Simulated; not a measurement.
**SiTe2 monolayer (2H): phonon inputs changed**

Aim: a phonon run on SiTe2 monolayer (2H) at the usual settings, then tests of other inputs against it.

Method: DFT PBEsol, scalar-relativistic, plane waves, PAW.

## Step 1: Starting point

The cell holds 3 atoms: 1 Si and 2 Te. Cell: a = 3.510 Å, b = 3.510 Å, c = 31.000 Å, α = 90.0°, β = 90.0°, γ = 120.0°. Vacuum lies along c.

Structure file:

```cif
data_structure
_symmetry_space_group_name_H-M 'P 1'
_symmetry_Int_Tables_number 1
_cell_length_a 3.5095
_cell_length_b 3.5095
_cell_length_c 31.0000
_cell_angle_alpha 90.000
_cell_angle_beta 90.000
_cell_angle_gamma 120.000
_cell_volume 330.66
loop_
_atom_site_label
_atom_site_type_symbol
_atom_site_fract_x
_atom_site_fract_y
_atom_site_fract_z
_atom_site_occupancy
Si1 Si 0.33333 0.66667 0.32258 1
Te2 Te 0.66667 0.33333 0.38374 1
Te3 Te 0.66667 0.33333 0.26142 1
```

## Step 2: Modes at Γ

The cell comes from relaxations at this level that are not shown. The zone centre comes first: it holds the modes that light can see, as far as symmetry allows. No field response is asked, since the mesh shows no gap.

The input, input.yaml:

```yaml
crystal:
  lattice:
    - [3.5095094193, 0.0, 0.0]
    - [-1.7547547097, 3.0393243119, 0.0]
    - [0.0, 0.0, 31.0]
  atoms:
    - { symbol: Si, position: [0.3333333333, 0.6666666667, 0.3225806452] }
    - { symbol: Te, position: [0.6666666667, 0.3333333333, 0.3837362974] }
    - { symbol: Te, position: [0.6666666667, 0.3333333333, 0.261424993] }
  periodic: [true, true, false]
kpoints:
  mp_grid: { grid: [18, 18, 1] }
hamiltonian:
  xc: pbesol
scf:
  occupations: { method: methfessel_paxton, width: 0.2 }
output:
  eigenvalues: true
phonons:
  method: dfpt
```

Started as:

```
$ dft run input.yaml --threads 4 --pin off --max-ram 14336MiB --backend cpu --events-out ev --progress --plain --runs-dir out
```

Numbers of over 12 decimals in the logs are rounded to 6 here.

The log of the run:

```text
Warning: crystal.symmetry: narrowed to the stabiliser of the run's FFT grids — unitary ops 12 → 6. A phonons.method: dfpt run fills in the rows of the dynamical matrix that it does not solve by its symmetry operations, which is exact only for operations that map its FFT grids onto themselves: filled in by any other, the frequencies could depend on the order in which like atoms are typed, or, by more than the grids' own error, on where the crystal sits among the grids' points. Excluded: 6 operations. The run can therefore solve more perturbations, solve them on more k-points, or both, and cost more. [rest of the remark cut]
Engine: dft, x86_64-unknown-linux-gnu
Pseudopotentials: kind: paw
Pseudopotential: Si, paw, valence charge 4, recommended cutoff 420 eV (normal), Si.paw
Pseudopotential: Te, paw, valence charge 16, recommended cutoff 420 eV (normal), Te.paw
Functional definition: PBEsol
  exchange = pbesol_x
  correlation = pbesol_c
Crystal: 3 atoms, lattice volume = 330.663 Å³
Basis set: ecut = 420 eV, 6421 PW (Γ), exchange–correlation on 48×48×432 points (8 copies of the dense FFT grid, shifted against one another)
Bands: 22, of which v1, the nominal top of the filled ones, is band 18 counted from 1 (17 counted from 0)
Symmetry: 12 space group operations
k-points: 91 of 324 (irreducible under 2 space group operations, time reversal used)
Non-local potential: Si, projectors of the file, l = 0: 2, l = 1: 2, l = 2: 2
Non-local potential: Te, projectors of the file, l = 0: 2, l = 1: 2, l = 2: 2, l = 3: 2
PAW form: soft (Blöchl's): semilocal exchange-correlation on the pseudo side does not see the compensation charge
PAW frozen core: Si, regenerated for the run's functional, and the local potential with it (the file was generated under x = pbe(κ = 0.804, μ = 0.219515), c = pbe(β = 0.066725))
PAW frozen core: Te, regenerated for the run's functional, and the local potential with it (the file was generated under x = pbe(κ = 0.804, μ = 0.219515), c = pbe(β = 0.066725))
PAW one-centre angular grid: Si, 110 points (default); XC on 64 Gauss nodes
PAW one-centre angular grid: Te, 590 points (default); XC on 64 Gauss nodes
Initial density: superposition of atomic densities (neutral atoms: chi_scale 0, normalization atom), corrected by the library's trained network
Initial wavefunctions: pseudopotential atomic-orbital guess
Functional: x = pbesol(κ = 0.804, μ = 0.123457), c = pbesol(β = 0.046)
SCF iter   1: F=—  HF=-14423.717312 eV  |F-HF|=—  |Δ(HF+E_count)|=         —  Δρ=1.36e-3  dr2=5.02e-3  ethr=1.77e-3  ⟨swp⟩=13.1  Hψ=14926  notcnv=0
preconditioner: auto → LDOS  [metal: Δε(μ)=0.110 eV  Ē_g=8.147 eV  σ=0.200 eV  W_gap=0.44  n_scr=18 (ndim 8)  ℏωp=8.2 eV  f_vac=0.736  D(μ)=1.39/eV (n_scr^D=8)  β→1.0]
SCF iter   2: F=—  HF=-14423.718191 eV  |F-HF|=—  |Δ(HF+E_count)|=   8.80e-4  S|Δr|=    0.00e0  Δρ=4.00e-4  dr2=5.74e-4  ethr=1.39e-5  ⟨swp⟩=3.4  Hψ=5400  notcnv=0  defer=12
SCF iter   3: F=—  HF=-14423.718109 eV  |F-HF|=—  |Δ(HF+E_count)|=   8.19e-5  S|Δr|=    0.00e0  Δρ=2.14e-4  dr2=2.55e-4  ethr=1.59e-6  ⟨swp⟩=3.0  Hψ=4405  notcnv=0  defer=12
SCF iter   4: F=—  HF=-14423.718041 eV  |F-HF|=—  |Δ(HF+E_count)|=   6.79e-5  S|Δr|=    0.00e0  Δρ=5.79e-5  dr2=1.75e-5  ethr=7.08e-7  ⟨swp⟩=3.9  Hψ=5128  notcnv=0  defer=12
SCF iter   5: F=—  HF=-14423.718035 eV  |F-HF|=—  |Δ(HF+E_count)|=   6.45e-6  S|Δr|=    0.00e0  Δρ=1.24e-5  dr2=6.36e-7  ethr=4.87e-8  ⟨swp⟩=2.3  Hψ=3755  notcnv=0  defer=12
SCF iter   6: F=—  HF=-14423.718071 eV  |F-HF|=—  |Δ(HF+E_count)|=   3.60e-5  S|Δr|=    0.00e0  Δρ=3.63e-6  dr2=6.70e-8  ethr=1.77e-9  ⟨swp⟩=4.0  Hψ=4834  notcnv=0  defer=12
SCF iter   7: F=—  HF=-14423.718071 eV  |F-HF|=—  |Δ(HF+E_count)|=   2.06e-8  S|Δr|=    0.00e0  Δρ=4.84e-7  dr2=8.79e-10  ethr=1.86e-10  ⟨swp⟩=3.8  Hψ=4499  notcnv=0  defer=12
SCF iter   8: F=—  HF=-14423.718071 eV  |F-HF|=—  |Δ(HF+E_count)|=   5.83e-9  S|Δr|=    0.00e0  Δρ=7.68e-8  dr2=1.71e-11  ethr=2.44e-12  ⟨swp⟩=3.3  Hψ=4540  notcnv=0  defer=12
SCF iter   9: F=-14423.718071 eV  HF=-14423.718071 eV  |F-HF|=4.55e-11  |Δ(HF+E_count)|=   1.25e-9  S|Δr|=    0.00e0  Δρ=1.39e-8  dr2=7.60e-13  ethr=1.00e-12  ⟨swp⟩=15.7  Hψ=16234  notcnv=0
SCF 1 converged in 9 iterations: F = -14423.718071 eV  dr2 = 7.60e-13
  greatest PAW one-centre occupation: 0.998 electrons in one spin orbital (limit 2), on the Te atom at site 2 (counted from 0), in its partial waves of l = 2
DFPT response loops at Γ: preconditioner auto → none (partly filled bands, converged f_vac=0.736); β = 0.50; Broyden in place of MSR1
SCF converged after 9 iterations
Stability not checked: this state was not tested for a lower state beside it, because cold or Methfessel-Paxton smearing, or corrected tetrahedra, fill the levels in a way that the test cannot read (fill_not_monotonic; see scf.lower_state_search)
Free energy (F): -14423.718071 eV
Harris-Foulkes:  -14423.718071 eV  (|F-HF|=4.55e-11)
Internal energy: -14423.721075 eV  (E = F + TS)
E sigma→0 (E₀):  -14423.718822 eV
Entropy (-TS):   0.003004 eV (1.001 meV/atom)
Fermi energy:    -4.780324 eV
--- Per-component energies (eV) ---
  E_band       = -991.857134
  E_kinetic    = 402.011414
  E_local      = -64177.574085  (includes V_loc(G=0)·N_el)
  E_nonlocal   = -590.154143
  E_hartree    = 32195.866199
  E_xc         = -301.894485
  E_vxc        = -255.662030  (∫ρ·V_xc dr)
  E_paw        = -9667.580643  (= ΣΔE_a)
  E_vpaw       = -762.210354  (= ΣTr[D̂ρ^β])
  E_aug_tail   = -0.000362  (compensation charges beyond the density's cutoff)
  E_ewald      = 27714.823839
  E_core_change = 0.781191  (= ΣΔE_core)
  E_smearing   = 0.003004  (= −TS)
  E_closure    = -0.000000  (closes the sum)
  Σ components = -14423.718071   (vs F -14423.718071, Δ=0.00e0)
--- Band table (eV; the first three rows and the last of 91) ---
  k-point 0: bands = [... 14 lower, -4.0920, -4.0920, -3.5165, -2.8954, -2.8954, -1.0657, -1.0657, -0.7239]
  k-point 1: bands = [... 14 lower, -4.6978, -4.2238, -3.3043, -3.2639, -2.9844, -1.2319 (-1.2319°), -0.9443, -0.6322]
  k-point 2: bands = [... 14 lower, -5.7313, -4.5479, -4.2252, -3.2221, -3.0869, -1.6343 (-1.6343°), -0.6763, -0.4516]
  k-point 90: bands = [... 14 lower, -8.9719, -8.6435, -7.1125, -5.7308, -4.9712, -2.9788, -0.8826, -0.2237]
  ° read free of the cell's end (the report's vacuum.weakly_bound_levels)
--- Phonons (Γ-DFPT): 6 representative perturbations + reference, on 91 of 324 k-points (Σ response iterations 22) ---
  ASR residual: 2.831e-5 → 0.000e0 eV/Å²; symmetrization residual: 5.540e-6 eV/Å²
  The last average, over the group as it would stand without the narrowing to the FFT grids, took up to 5.486e-7 eV/Å² of the zone centre's force constants
  ASR residual per site (eV/Å²): 1.30e-5 2.70e-5 2.83e-5
  Γ frequencies (cm⁻¹): 0.00 0.00 0.00 61.97 61.97 131.87 174.39 174.39 193.59
  non-analytic LO–TO correction: not included (Born effective charges unavailable; polar crystals: no LO–TO splitting at Γ)
```

Run time: 64 s. Hardware: 4 threads of Intel Xeon 6975P-C (Granite Rapids), shared host; peak memory 2.4 GiB.

The column dr2 measures how far the density is from self-consistency, as an energy; F and HF (Harris–Foulkes) agree once it is small.

Numbers from this step:

```
gap on the k-mesh                                       : 0 eV
sum-rule residual before enforcement                    : 2.83e-5 eV/Å²
point group                                             : -6m2
area per atom                                           : 3.556 Å²
highest optical mode at the zone centre (no LO-TO term) : 193.6 cm⁻¹
lowest optical zone-centre mode                         : 61.97 cm⁻¹
```

Patterns of degenerate modes are one choice out of their space. Modes at Γ, with each element's share of the kinetic energy:

```
mode  frequency (cm⁻¹)  symmetry  Si %  Te %
   1               0.0  acoustic    10    90
   2               0.0  acoustic    10    90
   3               0.0  acoustic    10    90
   4              62.0       E''     0   100
   5              62.0       E''     0   100
   6             131.9       A1'     0   100
   7             174.4        E'    90    10
   8             174.4        E'    90    10
   9             193.6      A2''    90    10
```

Displacements in mode 4 (62.0 cm⁻¹), the largest set to 1:
```
Si1  0.00  0.00  0.00
Te2  1.00  0.39  0.00
Te3 -1.00 -0.39  0.00
```

Displacements in mode 9 (193.6 cm⁻¹), the largest set to 1:
```
Si1  0.00  0.00  1.00
Te2  0.00  0.00 -0.11
Te3  0.00  0.00 -0.11
```

Before it was imposed, the acoustic sum rule was missed by 2.8e-5 eV/Å². Small misses are needed for a sound result but don't prove that mesh and cutoff are converged. The lowest optical mode is real, 62.0 cm⁻¹.

## Step 3: Phonons on a q mesh

Stability and thermal properties need the whole zone. Linear response on a 6×6×1 q mesh gives force constants as far as a supercell of that size would.

input.yaml, as its differences from that of step 2:

```diff
@@ -20 +20,10 @@
   method: dfpt
+  qmesh: [6, 6, 1]
+  temperatures: { t_max: 1000, t_step: 50 }
+  qpath:
+    path:
+      - [0.0, 0.0, 0.0]
+      - [0.5, 0.0, 0.0]
+      - [0.33333333, 0.33333333, 0.0]
+      - [0.0, 0.0, 0.0]
+    npoints: 10
```

The log of the run:

```text
[...]
Crystal: 3 atoms, lattice volume = 330.663 Å³
Basis set: ecut = 420 eV, 6421 PW (Γ), exchange–correlation on 48×48×432 points (8 copies of the dense FFT grid, shifted against one another)
Bands: 22, of which v1, the nominal top of the filled ones, is band 18 counted from 1 (17 counted from 0)
Symmetry: 12 space group operations
k-points: 37 of 324 (irreducible under 6 space group operations, time reversal used)
[...]
SCF iter   1: F=—  HF=-14423.717251 eV  |F-HF|=—  |Δ(HF+E_count)|=         —  Δρ=1.37e-3  dr2=5.05e-3  ethr=1.77e-3  ⟨swp⟩=13.1  Hψ=6055  notcnv=0
[...]
SCF iter   9: F=-14423.718071 eV  HF=-14423.718071 eV  |F-HF|=3.82e-11  |Δ(HF+E_count)|=  8.11e-10  S|Δr|=    0.00e0  Δρ=8.99e-9  dr2=2.63e-13  ethr=1.00e-12  ⟨swp⟩=15.6  Hψ=6520  notcnv=0
SCF 1 converged in 9 iterations: F = -14423.718071 eV  dr2 = 2.63e-13
[...]
phonons: the bands overlap, so this run is a metal and interpolates without the dipole-dipole term. If the crystal is really an insulator or semiconductor, its LO-TO splitting is missing
NSCF: frozen V_eff on 37 k-points
WARN: eigensolver did not converge in 2 slots of this pass, the one above among them; of largest residual over every band (k=5): 1 band(s) unlocked (lowest unlocked band 21, counted from 0; max residual 1.22e-4 eV among the unlocked bands, 1.22e-4 eV over every band); of lowest unlocked band (k=5): band 21
[...]
DFPT response loops at q = (0, 0, 0) (fractional): preconditioner auto → none (partly filled bands, converged f_vac=0.736); β = 0.50; Broyden in place of MSR1
[...]
SCF converged after 9 iterations
[...]
Free energy (F): -14423.718071 eV
[...]
Internal energy: -14423.721075 eV  (E = F + TS)
E sigma→0 (E₀):  -14423.718822 eV
Entropy (-TS):   0.003004 eV (1.001 meV/atom)
Fermi energy:    -4.780325 eV
[...]
--- Band table (eV; the first three rows and the last of 37) ---
  k-point 0: bands = [... 14 lower, -4.0920, -4.0920, -3.5165, -2.8954, -2.8954, -1.0657, -1.0657, -0.7239]
  k-point 1: bands = [... 14 lower, -4.6978, -4.2238, -3.3043, -3.2639, -2.9844, -1.2319 (-1.2319°), -0.9443, -0.6322]
  k-point 2: bands = [... 14 lower, -5.7313, -4.5479, -4.2252, -3.2221, -3.0869, -1.6343 (-1.6343°), -0.6763, -0.4516]
  k-point 36: bands = [... 14 lower, -9.4667, -8.2834, -8.2698, -5.3596, -5.2639, -3.9980, -1.2221, 0.6277]
  ° read free of the cell's end (the report's vacuum.weakly_bound_levels)
--- Phonons (Γ-DFPT): 6 representative perturbations + reference (Σ response iterations 22) ---
  ASR residual: 2.729e-5 → 0.000e0 eV/Å²; symmetrization residual: 4.130e-6 eV/Å²
[...]
ASR residual per site (eV/Å²): 7.67e-6 2.73e-5 2.60e-5
  Γ frequencies (cm⁻¹): 0.00 0.00 0.00 61.97 61.97 131.87 174.39 174.39 193.59
--- Phonons (arbitrary-q DFPT): 7 irreducible q on the 6×6×1 mesh ---
  q = [0.0000, 0.0000, 0.0000] (star 1, of the zone-centre solve; hermiticity 1.67e-6, symmetrization 4.48e-11, taken by the last average 2.82e-7): -0.00 -0.00 0.00 61.97 61.97 131.87 174.39 174.39 193.59
  q = [0.0000, 0.1667, 0.0000] (star 6, 9 solved perturbations on 171 of 324 k-point pairs; hermiticity 2.38e-6, symmetrization 4.99e-9, taken by the last average 9.53e-7): -10.15 29.42 52.36 63.71 68.59 115.02 171.45 186.17 194.92
[...]
q = [0.1667, 0.1667, 0.0000] (star 6, 6 solved perturbations in 1485 linear systems a pass and spin channel, the states on 324 of 324 k-point pairs; hermiticity 2.37e-6, symmetrization 5.39e-10, taken by the last average 3.40e-7): -4.63 45.89 69.27 76.98 78.42 108.54 187.59 190.72 224.87
[...]
sum rule: each row above includes the acoustic sum rule's correction from the zone centre's row sums; it moved no ω² by more than (0.27 cm⁻¹)²
  mesh force constants: q→R imaginary residual 1.36e-16; ASR residual 2.729e-5 → 0.000e0 eV/Å²; symmetrization residual 2.665e-15 eV/Å²
  interpolated dispersion: 31 rows × 9 modes
  density of states and harmonic sums: on the 24×24×1 q-mesh, interpolated from the force constants of a 6×6×1 supercell (no non-analytic term)
  largest difference from the sums on the solved wave vectors: F 1.06e-1 eV, S 1.31e-4 and C_V 2.51e-5 eV/K
  zero-point energy: 0.061663 eV/cell   skipped modes (ω ≤ 0): 16, of them read as no rigid motion or as one in doubt: 13 (2.031e-1 modes/cell left out, lowest -17.41 cm⁻¹)   left out of the sums: 2.31e-2 of the cell's modes: C_V's classical limit lies that fraction below 3 k_B per atom; for a crystal, a wire or a layer, F and S can be off by more, and a phonons.interpolated_qmesh denser along its periods is the remedy for the sampling
```

Wall time 14 min (4 threads); peak memory 4.8 GiB; 56 min of CPU time.

This step gave:

| Property | Result |
| --- | --- |
| sum-rule residual before enforcement | 2.73e-5 eV/Å² |
| lowest frequency on the path | -17.26 cm⁻¹ |
| highest frequency on the path or at a solved wavevector | 258.4 cm⁻¹ |
| lowest mode on the q mesh (acoustic modes at Γ apart) | -10.15 cm⁻¹ |

Frequencies (cm⁻¹) solved at each irreducible wavevector; negative means imaginary. Frequencies by wavevector, by row:

```
q in reciprocal lattice units  star  mode 1  mode 2  mode 3  mode 4  mode 5  mode 6  mode 7  mode 8  mode 9
                        0 0 0     1       0       0       0      62      62   131.9   174.4   174.4   193.6
                   0 0.1667 0     6   -10.2    29.4    52.4    63.7    68.6     115   171.4   186.2   194.9
                   0 0.3333 0     6    28.9    45.8      74    75.6      86   103.3   150.2   185.7   233.3
                     0 -0.5 0     3    -8.9    50.1    76.2    87.9    96.4   116.6     124   192.1   257.8
              0.1667 0.1667 0     6    -4.6    45.9    69.3      77    78.4   108.5   187.6   190.7   224.9
              0.1667 0.3333 0    12    37.2      55    58.9    84.1    94.9   103.2   173.8     196   247.5
              0.3333 0.3333 0     2    48.2    63.7    77.9    79.7    99.9   109.8   166.1   204.8   258.4
```

Symmetry leaves 7 wavevectors to solve. The lowest mode among them, the acoustic zeros apart, lies at q = (0, 0.167, 0) and is imaginary, 10.2i cm⁻¹, so the energy falls along it. Between them the interpolated path dips to 17i cm⁻¹.

## Step 4: Test: Raman by displacements

The change under test: Raman by displacements. Against the base run the input also has a cap on SCF iterations.

input.yaml, the sections that differ from step 3:

```yaml
scf:
  occupations: { method: methfessel_paxton, width: 0.2 }
  max_iter: 90
phonons:
  method: fd
  supercell: [1, 1, 1]
  raman: true
# crystal, kpoints, hamiltonian, output: as in step 3
```

The log of the run:

```text
Error: invalid value for `phonons.raman`: set with method: fd — Raman tensors are formed of the response to a field inside a basis, which finite displacements do not solve; remove raman or use method: dfpt
```

Run time: 0.02 s. Hardware: 4 threads; peak memory 0.046 GiB.

The input was rejected at the start.

The program's message: “Error: invalid value for `phonons.raman`: set with method: fd — Raman tensors are formed of the response to a field inside a basis, which finite displacements do not solve; remove raman or use method: …”

The fault put into the input: Raman tensors asked of finite displacements.

## Step 5: Test: symmetry off

The change under test: symmetry off. The result should not change, only the cost. Against the base run the input also has no q mesh.

input.yaml, as its differences from that of step 4:

```diff
@@ -9,2 +9,3 @@
     - { symbol: Te, position: [0.6666666667, 0.3333333333, 0.261424993] }
+  symmetry: { detect: false }
   periodic: [true, true, false]
@@ -16,3 +17,2 @@
   occupations: { method: methfessel_paxton, width: 0.2 }
-  max_iter: 90
 output:
@@ -20,4 +20,2 @@
 phonons:
-  method: fd
-  supercell: [1, 1, 1]
-  raman: true
+  method: dfpt
```

The log of the run:

```text
[...]
Crystal: 3 atoms, lattice volume = 330.663 Å³
Basis set: ecut = 420 eV, 6421 PW (Γ), exchange–correlation on 48×48×432 points (8 copies of the dense FFT grid, shifted against one another)
Bands: 22, of which v1, the nominal top of the filled ones, is band 18 counted from 1 (17 counted from 0)
Symmetry: 1 space group operations
k-points: 164 of 324 (time reversal used)
[...]
SCF iter   1: F=—  HF=-14423.717362 eV  |F-HF|=—  |Δ(HF+E_count)|=         —  Δρ=1.36e-3  dr2=5.02e-3  ethr=1.77e-3  ⟨swp⟩=13.0  Hψ=26949  notcnv=0
[...]
SCF iter  10: F=-14423.718071 eV  HF=-14423.718071 eV  |F-HF|=3.46e-11  |Δ(HF+E_count)|=   1.14e-9  S|Δr|=    0.00e0  Δρ=1.28e-8  dr2=6.70e-13  ethr=1.00e-12  ⟨swp⟩=8.2  Hψ=20007  notcnv=0
SCF 1 converged in 10 iterations: F = -14423.718071 eV  dr2 = 6.70e-13
[...]
SCF converged after 10 iterations
[...]
Free energy (F): -14423.718071 eV
[...]
Internal energy: -14423.721075 eV  (E = F + TS)
E sigma→0 (E₀):  -14423.718822 eV
Entropy (-TS):   0.003004 eV (1.001 meV/atom)
Fermi energy:    -4.780325 eV
[...]
--- Band table (eV; the first three rows and the last of 164) ---
  k-point 0: bands = [... 14 lower, -4.0920, -4.0920, -3.5165, -2.8954, -2.8954, -1.0657, -1.0657, -0.7239]
  k-point 1: bands = [... 14 lower, -4.6978, -4.2238, -3.3043, -3.2639, -2.9844, -1.2319 (-1.2319°), -0.9443, -0.6322]
  k-point 2: bands = [... 14 lower, -5.7313, -4.5479, -4.2252, -3.2221, -3.0869, -1.6343 (-1.6343°), -0.6763, -0.4516]
  k-point 163: bands = [... 14 lower, -9.0257, -6.3726, -6.2663, -5.7368, -4.8696, -2.9007, -2.2593, -0.6069]
  ° read free of the cell's end (the report's vacuum.weakly_bound_levels)
[...]
k mesh reduced under 1 symmetry operation, with k and −k counted as one. Each operation leaves every solved perturbation unchanged. A smaller set is not used because the run's symmetry group and k mesh have no further operation
  ASR residual: 1.842e-5 → 0.000e0 eV/Å²; symmetrization residual: 7.106e-6 eV/Å²
  ASR residual per site (eV/Å²): 1.68e-5 1.38e-5 1.84e-5
  Γ frequencies (cm⁻¹): 0.00 0.00 0.00 61.97 61.97 131.87 174.39 174.39 193.59
[...]
```

The job ended after 2.6 min (4 threads; peak memory 3.8 GiB).

Numbers from this step:

| Property | Result |
| --- | --- |
| sum-rule residual before enforcement | 1.84e-5 eV/Å² |

Patterns of degenerate modes are one choice out of their space. Modes at Γ, with each element's share of the kinetic energy:

(Unchanged from step 2.)

With symmetry off the modes at Γ move by less than 0.1 cm⁻¹.

(Continued in part 2 of 2.)

[Logs are printed without paths, hosts, clocks, repeated set-up lines and the standing remarks that a program may print on its own settings, such as how far it seeks lower states.]

[Hosts, paths, dates, database ids (printed as entryN), source tags and the programs' standing remarks are cut or masked in the printed files.]
